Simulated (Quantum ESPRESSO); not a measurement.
# AlIn7As8 (In on 88 % of the Al sites, one arrangement): unfolded bands, part 5 of 5

How much of the parent's band structure survives the second element in AlIn7As8 (In on 88 % of the Al sites, one arrangement)? Spin–orbit coupling is left out of the bands unless a step names it.

Quantum ESPRESSO 7.5; DFT, LDA, plane waves, ultrasoft GBRV pseudopotentials, scalar-relativistic.

So far. Step 3 (Self-consistent run): The run ends at a pressure of -1.31 GPa, with forces up to 0.024 eV/Å. Step 4 (Projected DOS and spectra): The DOS rests on a finite mesh, so a small value at the Fermi level is uncertain. At the Fermi level the DOS is 0.71 states/eV a cell, a small value.

The structure was built from a prototype and need not be the compound's stable phase.

### 5. Unfolding onto the small cell

The bands are solved at chosen points on the fixed potential, and their plane-wave coefficients give each state's weight in the small cell's zone.

bands.in reads:

```
&control
  calculation = 'bands'
  prefix = 'pes'
  outdir = './tmp'
  pseudo_dir = './pp'
  verbosity = 'high'
/
&system
  ibrav = 0
  nat = 16
  ntyp = 3
  ecutwfc = 40.0
  ecutrho = 200.0
  occupations = 'smearing'
  nbnd = 89
  smearing = 'fd'
  degauss = 0.00147
/
&electrons
  conv_thr = 9.6e-08
  mixing_beta = 0.5
  electron_maxstep = 120
  diago_full_acc = .true.
/
ATOMIC_SPECIES
In 114.8180 in_lda_v1.4.uspp.F.UPF
Al 26.9815 al_lda_v1.uspp.F.UPF
As 74.9216 as_lda_v1.uspp.F.UPF
CELL_PARAMETERS angstrom
 0.000000000 6.008376880 6.008376880
 6.008376880 0.000000000 6.008376880
 6.008376880 6.008376880 0.000000000
ATOMIC_POSITIONS crystal
In 0.000000000 0.000000000 -0.000000000
In -0.000457300 -0.000457300 0.500457300
In -0.000457300 0.500457300 -0.000457300
In -0.000457300 0.500457300 0.500457300
In 0.500457300 -0.000457300 -0.000457300
In 0.500457300 -0.000457300 0.500457300
In 0.500457300 0.500457300 -0.000457300
Al 0.500000000 0.500000000 0.500000000
As 0.124960830 0.124960830 0.124960830
As 0.124960830 0.124960830 0.625117510
As 0.124960830 0.625117510 0.124960830
As 0.139709450 0.620096850 0.620096850
As 0.625117510 0.124960830 0.124960830
As 0.620096850 0.139709450 0.620096850
As 0.620096850 0.620096850 0.139709450
As 0.620096850 0.620096850 0.620096850
K_POINTS crystal
34
 0.00000000 0.00000000 0.00000000 1
 -0.10000000 -0.10000000 -0.10000000 1
 -0.20000000 -0.20000000 -0.20000000 1
 -0.30000000 -0.30000000 -0.30000000 1
 -0.40000000 -0.40000000 -0.40000000 1
 0.50000000 0.50000000 0.50000000 1
 ! [... 26 more points ...]
 0.12500000 0.12500000 0.25000000 1
 0.06250000 0.06250000 0.12500000 1
```

On the command line:

```console
$ OMP_NUM_THREADS=1 mpirun -n 8 pw.x -nk 8 -in bands.in > bands.out
```

Log:

```text
[banner, memory and clock lines left out]
Program PWSCF v.7.5 starts

          URL

     Atomic positions and unit cell read from directory:
     ./tmp/pes.save/

     Message from routine setup:
     using ibrav=0 with symmetry is DISCOURAGED, use correct ibrav instead

     G-vector sticks info

     bravais-lattice index     =            0
     lattice parameter (alat)  =      16.0572  a.u.
     unit-cell volume          =    2927.5080 (a.u.)^3
     number of atoms/cell      =           16
     number of atomic types    =            3
     number of electrons       =       134.00
     number of Kohn-Sham states=           89
     kinetic-energy cutoff     =      40.0000  Ry
     charge density cutoff     =     200.0000  Ry
     Exchange-correlation= SLA  PZ   NOGX NOGC
                           (   1   1   0   0   0   0   0)

     celldm(1)=  16.057245  celldm(2)=   0.000000  celldm(3)=   0.000000
     celldm(4)=   0.000000  celldm(5)=   0.000000  celldm(6)=   0.000000

     crystal axes: (cart. coord. in units of alat)
               a(1) = (   0.000000   0.707107   0.707107 )
               a(2) = (   0.707107   0.000000   0.707107 )
               a(3) = (   0.707107   0.707107   0.000000 )

     reciprocal axes: (cart. coord. in units 2 pi/alat)
               b(1) = ( -0.707107  0.707107  0.707107 )
               b(2) = (  0.707107 -0.707107  0.707107 )
               b(3) = (  0.707107  0.707107 -0.707107 )

     PseudoPot. # 1 for In read from file:
     ./pp/in_lda_v1.4.uspp.F.UPF
     Pseudo is Ultrasoft + core correction, Zval = 13.0
     Generated by new atomic code, or converted to UPF format
     Using radial grid of  889 points,  6 beta functions with:
                l(1) =   0
                l(2) =   0
                l(3) =   1
                l(4) =   1
                l(5) =   2
                l(6) =   2
     Q(r) pseudized with  6 coefficients,  rinner =    1.400   1.400   1.400
                                                       1.400   1.400

     PseudoPot. # 2 for Al read from file:
     ./pp/al_lda_v1.uspp.F.UPF
     Pseudo is Ultrasoft + core correction, Zval =  3.0
     Generated by new atomic code, or converted to UPF format
     Using radial grid of  893 points,  3 beta functions with:
                l(1) =   0
                l(2) =   1
                l(3) =   2
     Q(r) pseudized with  8 coefficients,  rinner =    0.900   0.900   0.900
                                                       0.900   0.900

     PseudoPot. # 3 for As read from file:
     ./pp/as_lda_v1.uspp.F.UPF
     Pseudo is Ultrasoft + core correction, Zval =  5.0
     Generated by new atomic code, or converted to UPF format
     Using radial grid of  875 points,  6 beta functions with:
                l(1) =   0
                l(2) =   0
                l(3) =   1
                l(4) =   1
                l(5) =   2
                l(6) =   2
     Q(r) pseudized with  8 coefficients,  rinner =    1.300   1.300   1.300
                                                       1.300   1.300

     atomic species   valence    mass     pseudopotential
     In               13.00   114.81800     In( 1.00)
     Al                3.00    26.98150     Al( 1.00)
     As                5.00    74.92160     As( 1.00)

     24 Sym. Ops. (no inversion) found

                                    s                        frac. trans.

      isym =  1     identity

 cryst.   s( 1) = (     1          0          0      )
                  (     0          1          0      )
                  (     0          0          1      )

 cart.    s( 1) = (  1.0000000 -0.0000000  0.0000000 )
                  ( -0.0000000  1.0000000  0.0000000 )
                  ( -0.0000000  0.0000000  1.0000000 )

      isym =  2     180 deg rotation - cart. axis [0,0,1]

 cryst.   s( 2) = (     0          1         -1      )
                  (     1          0         -1      )
                  (     0          0         -1      )

 cart.    s( 2) = ( -1.0000000  0.0000000  0.0000000 )
                  (  0.0000000 -1.0000000  0.0000000 )
                  (  0.0000000 -0.0000000  1.0000000 )

      isym =  3     180 deg rotation - cart. axis [0,1,0]

 cryst.   s( 3) = (     0         -1          1      )
                  (     0         -1          0      )
                  (     1         -1          0      )

 cart.    s( 3) = ( -1.0000000 -0.0000000 -0.0000000 )
                  (  0.0000000  1.0000000 -0.0000000 )
                  (  0.0000000  0.0000000 -1.0000000 )

      isym =  4     180 deg rotation - cart. axis [1,0,0]

 cryst.   s( 4) = (    -1          0          0      )
                  (    -1          0          1      )
                  (    -1          1          0      )

 cart.    s( 4) = (  1.0000000  0.0000000 -0.0000000 )
                  ( -0.0000000 -1.0000000 -0.0000000 )
                  ( -0.0000000 -0.0000000 -1.0000000 )

      isym =  5     120 deg rotation - cart. axis [-1,-1,-1]

 cryst.   s( 5) = (     0          0          1      )
[...]
cart.    s( 5) = (  0.0000000  1.0000000 -0.0000000 )
[...]
isym =  6     120 deg rotation - cart. axis [-1,1,1]

 cryst.   s( 6) = (     1         -1          0      )
[...]
cart.    s( 6) = ( -0.0000000 -1.0000000 -0.0000000 )
[...]
isym =  7     120 deg rotation - cart. axis [1,1,-1]

 cryst.   s( 7) = (    -1          1          0      )
[...]
cart.    s( 7) = ( -0.0000000  1.0000000  0.0000000 )
[...]
isym =  8     120 deg rotation - cart. axis [1,-1,1]

 cryst.   s( 8) = (     0          0         -1      )
[...]
cart.    s( 8) = (  0.0000000 -1.0000000  0.0000000 )
[...]
isym =  9     120 deg rotation - cart. axis [1,1,1]

 cryst.   s( 9) = (     0          1          0      )
[...]
cart.    s( 9) = ( -0.0000000  0.0000000  1.0000000 )
[...]
isym = 10     120 deg rotation - cart. axis [-1,1,-1]

 cryst.   s(10) = (    -1          0          1      )
[...]
cart.    s(10) = (  0.0000000 -0.0000000  1.0000000 )
[...]
isym = 11     120 deg rotation - cart. axis [1,-1,-1]

 cryst.   s(11) = (     1          0         -1      )
[...]
cart.    s(11) = (  0.0000000  0.0000000 -1.0000000 )
[...]
isym = 12     120 deg rotation - cart. axis [-1,-1,1]

 cryst.   s(12) = (     0         -1          0      )
[...]
cart.    s(12) = ( -0.0000000 -0.0000000 -1.0000000 )
[...]
k(    9) = (   0.1414214   0.1414214   0.1414214), wk =   0.0588235
        k(   10) = (   0.0707107   0.0707107   0.0707107), wk =   0.0588235
        k(   11) = (   0.0000000   0.1414214  -0.0000000), wk =   0.0588235
        k(   12) = (   0.0000000   0.2828427  -0.0000000), wk =   0.0588235
        k(   13) = (  -0.0000000   0.4242641   0.0000000), wk =   0.0588235
        k(   14) = (   0.0000000   0.5656854  -0.0000000), wk =   0.0588235
        k(   15) = (   0.0000000   0.7071068   0.0000000), wk =   0.0588235
        k(   16) = (  -0.0000000  -0.5656854   0.0000000), wk =   0.0588235
[...]
cryst. coord.
[...]
k(   27) = (   0.5000000   0.5000000   0.0000000), wk =   0.0588235
        k(   28) = (   0.4375000   0.4375000  -0.1250000), wk =   0.0588235
        k(   29) = (   0.3750000   0.3750000  -0.2500000), wk =   0.0588235
        k(   30) = (   0.3125000   0.3125000  -0.3750000), wk =   0.0588235
        k(   31) = (   0.2500000   0.2500000   0.5000000), wk =   0.0588235
        k(   32) = (   0.1875000   0.1875000   0.3750000), wk =   0.0588235
        k(   33) = (   0.1250000   0.1250000   0.2500000), wk =   0.0588235
        k(   34) = (   0.0625000   0.0625000   0.1250000), wk =   0.0588235

     Dense  grid:   139919 G-vectors     FFT dimensions: (  75,  75,  75)

     Smooth grid:    99965 G-vectors     FFT dimensions: (  72,  72,  72)

     Dynamical RAM for                 wfc:      16.98 MB

     Dynamical RAM for     wfc (w. buffer):      16.98 MB

     Dynamical RAM for           str. fact:       6.40 MB

     Dynamical RAM for           local pot:       0.00 MB

     Dynamical RAM for          nlocal pot:      53.24 MB

     Dynamical RAM for                qrad:       3.41 MB

     Dynamical RAM for          rho,v,vnew:      16.06 MB

     Dynamical RAM for           G-vectors:       8.77 MB

     Dynamical RAM for          h,s,v(r/c):       1.45 MB

     Dynamical RAM for          <psi|beta>:       0.38 MB

     Dynamical RAM for                 psi:      33.97 MB

     Dynamical RAM for                hpsi:      33.97 MB

     Dynamical RAM for                spsi:      33.97 MB

     Dynamical RAM for      wfcinit/wfcrot:      34.15 MB

     Dynamical RAM for           addusdens:      53.64 MB

     The potential is recalculated from file :
     ./tmp/pes.save/charge-density

     Starting wfcs are   99 randomized atomic wfcs

     Band Structure Calculation
     Davidson diagonalization with overlap

     Computing kpt #:     1  of     5 on this pool

     Computing kpt #:     2  of     5 on this pool

     Computing kpt #:     3  of     5 on this pool

     Computing kpt #:     4  of     5 on this pool

     Computing kpt #:     5  of     5 on this pool

     ethr =  7.16E-11,  avg # of iterations = 52.5

     End of band structure calculation

          k = 0.0000 0.0000 0.0000 ( 12387 PWs)   bands (ev):

    -8.3500  -8.3500  -8.3500  -8.3078  -8.2485  -8.2485  -8.2485  -8.1566
    -8.1566  -8.1566  -8.1366  -8.1366  -8.1366  -8.1295  -8.1295  -8.0941
    -8.0941  -8.0941  -8.0860  -8.0821  -8.0821  -8.0821  -8.0654  -8.0654
    -8.0356  -8.0356  -8.0356  -8.0354  -8.0354  -8.0275  -8.0275  -8.0275
    -8.0120  -7.9975  -7.9975  -5.8195  -4.3758  -4.3758  -4.3758  -4.2986
    -3.8042  -3.8042  -3.8042   0.2117   0.2255   0.2255   0.2617   0.2617
     0.2617   0.4539   3.7212   3.7212   3.7212   3.8230   3.8230   3.8230
     4.9845   4.9845   4.9845   5.1896   5.1896   5.1896   5.2197   5.2197
     5.8768   6.0956   6.0956   6.0956   6.9573   6.9573   6.9573   7.1122
     7.5517   7.5517   7.5517   7.9110   7.9110   8.3767   9.9582   9.9582
     9.9582  10.5413  10.5413  10.7071  10.7071  10.7071  10.8713  10.8713
    10.8713

          k =-0.0707-0.0707-0.0707 ( 12453 PWs)   bands (ev):

    -8.3483  -8.3483  -8.3481  -8.3073  -8.2490  -8.2490  -8.2477  -8.1600
    -8.1561  -8.1561  -8.1365  -8.1365  -8.1354  -8.1293  -8.1293  -8.0954
    -8.0943  -8.0943  -8.0845  -8.0836  -8.0836  -8.0830  -8.0645  -8.0645
    -8.0371  -8.0365  -8.0365  -8.0356  -8.0356  -8.0286  -8.0286  -8.0274
    -8.0125  -7.9980  -7.9980  -5.7931  -4.4195  -4.3660  -4.3660  -4.2997
[...]
10.9634

          k =-0.1414-0.1414-0.1414 ( 12479 PWs)   bands (ev):

[...]
11.2286

          k =-0.2121-0.2121-0.2121 ( 12506 PWs)   bands (ev):

[...]
11.6394

          k =-0.2828-0.2828-0.2828 ( 12485 PWs)   bands (ev):

[...]
11.8768

          k = 0.3536 0.3536 0.3536 ( 12476 PWs)   bands (ev):

[...]
11.8242

          k = 0.2828 0.2828 0.2828 ( 12485 PWs)   bands (ev):

[...]
11.8768

          k = 0.2121 0.2121 0.2121 ( 12506 PWs)   bands (ev):

[...]
11.6394

          k = 0.1414 0.1414 0.1414 ( 12479 PWs)   bands (ev):

[...]
11.2286

          k = 0.0707 0.0707 0.0707 ( 12453 PWs)   bands (ev):

[...]
10.9634

          k = 0.0000 0.1414-0.0000 ( 12467 PWs)   bands (ev):

[...]
10.9314

          k = 0.0000 0.2828-0.0000 ( 12499 PWs)   bands (ev):

[...]
11.1006

          k =-0.0000 0.4243 0.0000 ( 12523 PWs)   bands (ev):

[...]
11.3393

          k = 0.0000 0.5657-0.0000 ( 12523 PWs)   bands (ev):

[...]
11.6500

          k = 0.0000 0.7071 0.0000 ( 12558 PWs)   bands (ev):

[...]
11.5347

          k =-0.0000-0.5657 0.0000 ( 12523 PWs)   bands (ev):

[...]
11.6500

          k = 0.0000-0.4243-0.0000 ( 12523 PWs)   bands (ev):

[...]
k =-0.0000-0.2828 0.0000 ( 12499 PWs)   bands (ev):

[...]
k =-0.0000-0.1414 0.0000 ( 12467 PWs)   bands (ev):

[...]
k = 0.0884 0.0000 0.0884 ( 12461 PWs)   bands (ev):

[...]
k = 0.1768 0.0000 0.1768 ( 12496 PWs)   bands (ev):

[...]
k = 0.2652 0.0000 0.2652 ( 12508 PWs)   bands (ev):

[...]
k = 0.3536 0.0000 0.3536 ( 12488 PWs)   bands (ev):

[...]
k = 0.2652 0.2652-0.7071 ( 12506 PWs)   bands (ev):

[...]
k = 0.1768 0.1768-0.7071 ( 12528 PWs)   bands (ev):

[...]
k = 0.0884 0.0884-0.7071 ( 12522 PWs)   bands (ev):

[...]
k = 0.0000 0.0000 0.7071 ( 12558 PWs)   bands (ev):

[...]
11.5347

          k =-0.0884-0.0884 0.7071 ( 12522 PWs)   bands (ev):

[...]
11.2724

          k =-0.1768-0.1768 0.7071 ( 12528 PWs)   bands (ev):

[...]
11.4554

          k =-0.2652-0.2652 0.7071 ( 12506 PWs)   bands (ev):

[...]
11.5377

          k = 0.3536 0.3536 0.0000 ( 12488 PWs)   bands (ev):

[...]
11.8373

          k = 0.2652 0.2652-0.0000 ( 12508 PWs)   bands (ev):

[...]
11.6333

          k = 0.1768 0.1768 0.0000 ( 12496 PWs)   bands (ev):

[...]
11.2253

          k = 0.0884 0.0884 0.0000 ( 12461 PWs)   bands (ev):

[...]
-8.0369  -8.0367  -8.0365  -8.0357  -8.0355  -8.0288  -8.0281  -8.0276
    -8.0126  -7.9981  -7.9981  -5.7920  -4.4063  -4.3895  -4.3574  -4.2993
    -3.8343  -3.8343  -3.8008   0.2313   0.2644   0.2646   0.2880   0.3065
     0.3377   0.5046   3.6250   3.7102   3.7212   3.7717   3.8124   3.8300
     4.7630   4.9053   4.9280   4.9838   5.0860   5.1492   5.1700   5.1892
     5.3064   6.0247   6.0901   6.6015   7.0673   7.1165   7.2175   7.3160
     7.6252   7.6372   7.6590   7.9962   8.0428   8.4754   9.9292   9.9851
    10.0663  10.4917  10.5391  10.6094  10.7535  10.7737  10.8005  10.8583
    10.9576

     XML data file, pseudopotentials, collected wavefunctions

                                        0.00s GPU  (     222 calls)
```

Wall time 2.5 min (8 MPI ranks of AMD EPYC 7B13 (Zen 3), shared host); 20 min of CPU time.

A(k,E), total over k along the path and E. Zero: Fermi level.

Values in eV⁻¹, 12 rows by 16 columns, each cell a mean:
```
1.15 1.12 1.75 2.10 1.75 1.01 0.11 0.06 0.04 0.08 0.67 0.17 0.47 1.40 1.73 1.77
0.11 0.11 0.18 0.58 0.98 0.79 0.36 0.17 0.08 0.37 0.23 0.14 0.23 0.30 0.61 0.95
0.08 0.10 0.13 0.15 0.15 0.67 1.28 0.92 0.65 0.74 0.60 0.74 0.75 0.75 0.28 0.15
0.49 0.65 0.80 0.62 0.27 0.53 0.29 0.77 1.10 0.72 0.33 0.13 0.10 0.24 0.74 0.33
0.54 0.41 0.37 1.05 1.64 0.33 0.09 0.10 0.14 0.08 0.05 0.05 0.07 0.17 0.55 1.58
1.06 1.36 1.52 1.36 1.72 1.44 0.39 0.10 0.09 0.07 0.06 0.11 0.50 0.83 1.21 1.64
0.79 0.47 0.22 0.54 0.29 0.70 1.35 0.75 0.28 0.26 0.49 0.76 0.50 0.63 0.60 0.35
0.09 0.09 0.26 0.36 0.07 0.47 0.32 1.08 1.52 1.27 0.59 0.26 0.60 0.46 0.53 0.08
0.04 0.07 0.53 0.06 0.03 0.13 0.51 0.12 0.15 0.40 0.80 0.80 0.40 0.49 0.19 0.03
0.06 0.40 0.23 0.02 0.02 0.03 0.35 0.30 0.07 0.08 0.12 0.15 0.42 0.40 0.03 0.02
0.55 0.49 0.04 0.02 0.02 0.02 0.06 0.60 0.44 0.43 0.57 0.73 0.52 0.06 0.02 0.02
0.37 0.06 0.02 0.01 0.01 0.01 0.02 0.08 0.50 0.51 0.37 0.19 0.06 0.02 0.01 0.01
```
Columns: k along the path (Å⁻¹) from 0 to 3.43 (not evenly spaced); rows upwards: E (eV) from -6.7 to 4.68.

Peaks of A(k,E) at the labelled points: for each region the eleven nearest the zero at most, each over 6 % of that point's highest, and the highest may be left out; weight and spread sum the levels within three half widths or 0.3 eV, so near peaks share levels. Peaks of the spectral function:

```csv
point,weight on,E (eV),A (1/eV),weight near the peak,rms spread of levels (eV)
L,total,-5.84,1.445,1,0.079
L,total,-0.94,2.568,1.964,0.105
L,total,0.86,1.45,0.983,0.104
L,total,4.64,2.361,1.964,0.129
Γ,total,-0.04,5.221,3.792,0.096
Γ,total,3.84,4.656,2.923,0.031
X,total,-5.88,1.539,0.998,0.057
X,total,-2.34,2.969,1.977,0.051
X,total,1.46,1.825,1.615,0.179
X,total,1.76,1.507,1.937,0.301
X,total,2.22,0.788,0.977,0.22
U,total,-5.74,1.54,0.997,0.053
U,total,-3.34,1.585,0.996,0.077
U,total,-1.96,1.553,0.982,0.068
U,total,2,1.289,0.957,0.105
U,total,3.18,0.159,0.049,0.172
U,total,4.28,1.439,0.973,0.117
K,total,-5.74,1.54,0.997,0.053
K,total,-3.34,1.585,0.996,0.077
K,total,-1.96,1.553,0.982,0.068
K,total,2,1.289,0.957,0.105
K,total,3.18,0.159,0.049,0.172
K,total,4.28,1.439,0.973,0.117
```

States with weight above 0.08 nearest the zero at L of the zone, within the window kept, -5.9 to 4.7 eV (levels that the program groups as degenerate share a row):

```csv
E (eV),"weight, total"
-5.85,0.75
-5.66,0.20
-1.12,0.72
-0.92,0.75
-0.89,0.50
0.85,0.72
1.00,0.25
4.43,0.49
4.60,0.73
```

States with weight above 0.08 nearest the zero at Γ of the zone, within the window kept, -5.9 to 4.7 eV (levels that the program groups as degenerate share a row):

| E (eV) | weight, total |
| --- | --- |
| -0.23 | 0.99 |
| -0.01 | 2.80 |
| 3.85 | 2.92 |

States with weight above 0.08 nearest the zero at X of the zone, within the window kept, -5.9 to 4.7 eV (levels that the program groups as degenerate share a row):

```
E (eV)  weight, total
 -5.90           0.27
 -5.88           0.67
 -2.39           0.98
 -2.29           1.00
  1.44           0.96
  1.80           0.65
  2.27           0.33
```

States with weight above 0.08 nearest the zero at U of the zone, within the window kept, -5.9 to 4.7 eV (levels that the program groups as degenerate share a row):

```csv
E (eV),"weight, total"
-5.75,0.85
-5.63,0.14
-3.33,0.96
-1.97,0.93
1.76,0.09
1.90,0.34
2.06,0.45
4.29,0.87
```

### 6. Summary of results

```json
{
  "least gap of the main run, on its meshes and path": "under 0.05 eV or none",
  "weight of the stored levels near the edges (6 eV each way at most) held by levels of under half a state": "20 %, in 8.5 levels a point"
}
```

In AlIn7As8 (In on 88 % of the Al sites, one arrangement), 68 % of the unfolded weight of the stored levels near the edges (6 eV each way at most) lies in levels of weight 0.8 or more, which follow one band of the small cell, and 20 % in levels under 0.5; close or degenerate levels can share a band's weight without a visible splitting, and the cell has no clear gap on its mesh. At 21.2 eV the valence spectrum has its highest listed peaks within 10.8 eV at 1.1 eV (As 4p), 2.0 eV (As 4p), 2.7 eV (As 4p) and 5.6 eV (As 4p). At 1486.7 eV the valence spectrum has its highest listed peaks within 13 eV at 1.1 eV (As 4p), 2.0 eV (As 4p), 2.7 eV (As 4p), 5.6 eV (mixed, As 4p leading) and 10.4 eV (As 4s), and the deeper In 4d line at 14.2 eV is higher still (without the spin–orbit splitting that a measurement shows). The shell named is the one with most of the intensity, cross sections included, not always the one with most states there. In the main run, from 1486.7 eV towards hard X-rays the As 4s share grows by 21 points, as its cross section falls more slowly with photon energy than those of the shells it gains on. Semilocal functionals put filled localised shells such as In 4d too near the top of the filled states. Spin–orbit coupling is left out, which matters for the heavy atoms here. Point labels of the unfolded spectra are those of the small cell's ideal zone; band tables of other cells use their own zones, and a strained cell shifts the points a little. One cell of 16 atoms and one direction of each star were sampled; over many such cells the split levels would merge into broadened bands.

[Logs are printed without paths, hosts, clocks, repeated set-up lines and the standing remarks that a program may print on its own settings, such as how far it seeks lower states.]

[Hosts, paths, dates, database ids (printed as entryN), source tags and the programs' standing remarks are cut or masked in the printed files.]

[Maps of the electrostatic potential energy from the unnamed code leave out the sawtooth potential of an applied field or a dipole correction, so their vacuum need not be flat; work functions include it.]
